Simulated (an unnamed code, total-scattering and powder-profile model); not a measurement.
## Local structure from G(r)

The sample is crystalline Mn4Pb. Simulated PDF in the usual small-box form: Gaussian pair peaks weighted by bi bj/⟨b⟩² (atomic numbers for X-rays), the baseline −4πρ₀r, resolution damping and a Fourier cut at Qmax. Settings: X-ray weights (bi = Z), Uiso Pb 0.0054, Mn 0.008 Å², Qmax 24 Å⁻¹, Qdamp 0.045 Å⁻¹, Qbroad 0 Å⁻¹, δ₂ 3 Å², r up to 12.0 Å.

r in Å, G in Å⁻²: 0.90 -0.8, 1.05 -0.9, 1.20 -1.0, 1.35 -1.2, 1.50 -1.2, 1.65 -1.4, 1.80 -1.5, 1.95 -1.6, 2.10 -1.8, 2.25 0.2, 2.40 0.6, 2.55 -2.0, 2.70 -1.3, 2.85 0.8, 3.00 6.9, 3.15 5.3, 3.30 -1.2, 3.45 -2.9, 3.60 -2.2, 3.75 0.7, 3.90 3.5, 4.05 -0.4, 4.20 -2.5, 4.35 -2.8, 4.50 -1.1, 4.65 -1.9, 4.80 -2.3, 4.95 2.5, 5.10 0.6, 5.25 -2.4, 5.40 1.8, 5.55 7.2, 5.70 3.5, 5.85 -2.8, 6.00 -2.3, 6.15 0.9, 6.30 4.1, 6.45 -0.6, 6.60 -1.8, 6.75 -2.4, 6.90 -4.3, 7.05 -3.5, 7.20 -1.6, 7.35 -0.3, 7.50 1.1, 7.65 0.2, 7.80 6.0, 7.95 4.2, 8.10 -1.9, 8.25 -0.3, 8.40 2.2, 8.55 2.9, 8.70 2.6, 8.85 -2.6, 9.00 -4.4, 9.15 -4.4, 9.30 -3.1, 9.45 0.7, 9.60 0.7, 9.75 -1.6, 9.90 1.4, 10.05 4.6, 10.20 0.5, 10.35 -3.3, 10.50 0.7, 10.65 2.6, 10.80 -0.5, 10.95 1.2, 11.10 3.5, 11.25 0.5, 11.40 -1.5, 11.55 -2.5, 11.70 -3.2, 11.85 -4.9, 12.00 -3.1

**Question.** Assign the peaks at low r and give the coordination.

| maximum (Å) | G (Å⁻²) | heaviest pairs near it |
| --- | --- | --- |
| 2.33 | 1.3 | Mn–Mn 2.339 Å, 4 per Mn on average |
| 3.05 | 7.8 | Pb–Mn 2.990 to 3.131 Å, 16 per Pb on average |
| 3.88 | 3.5 | Pb–Pb 3.898 Å, 4 per Pb on average; Mn–Mn 3.779 to 3.898 Å, 6 per Mn on average |

Weights bi bj/⟨b⟩² an atom pair: Pb–Pb 5.07, Pb–Mn 1.55, Mn–Mn 0.47.

Further pairs under 3.3 Å, not among the heaviest above: Mn–Mn 2.316 Å, 0.5 per Mn; Mn–Mn 2.756 Å, 2 per Mn.

Below the shortest distance G follows −4πρ₀r with ρ₀ = 0.0671 Å⁻³, a slope of -0.844 Å⁻³. The cut at Qmax adds ripples of period 2π/Qmax = 0.26 Å.

The structure:

Space group I4/mmm (no. 139), a = 3.8982 Å, c = 9.8039 Å.

| site | atom | x | y | z |
| --- | --- | --- | --- | --- |
| 2a | Pb | 0 | 0 | 0 |
| 4d | Mn | 1/2 | 0 | 1/4 |
| 4e | Mn | 0 | 0 | 0.3819 |

A made-up structure: cell and coordinates come from a PBE relaxation of a made-up starting structure.

Cost of the run (unnamed code, cell relaxation, PBE, spin-polarised, Mn4Pb, 5 atoms, k-mesh 9×9×9, cutoff 420 eV): 60 s of wall time on 4 threads of Intel Xeon 6975P-C (Granite Rapids), shared host.

[A formula made up here can match a known compound.]
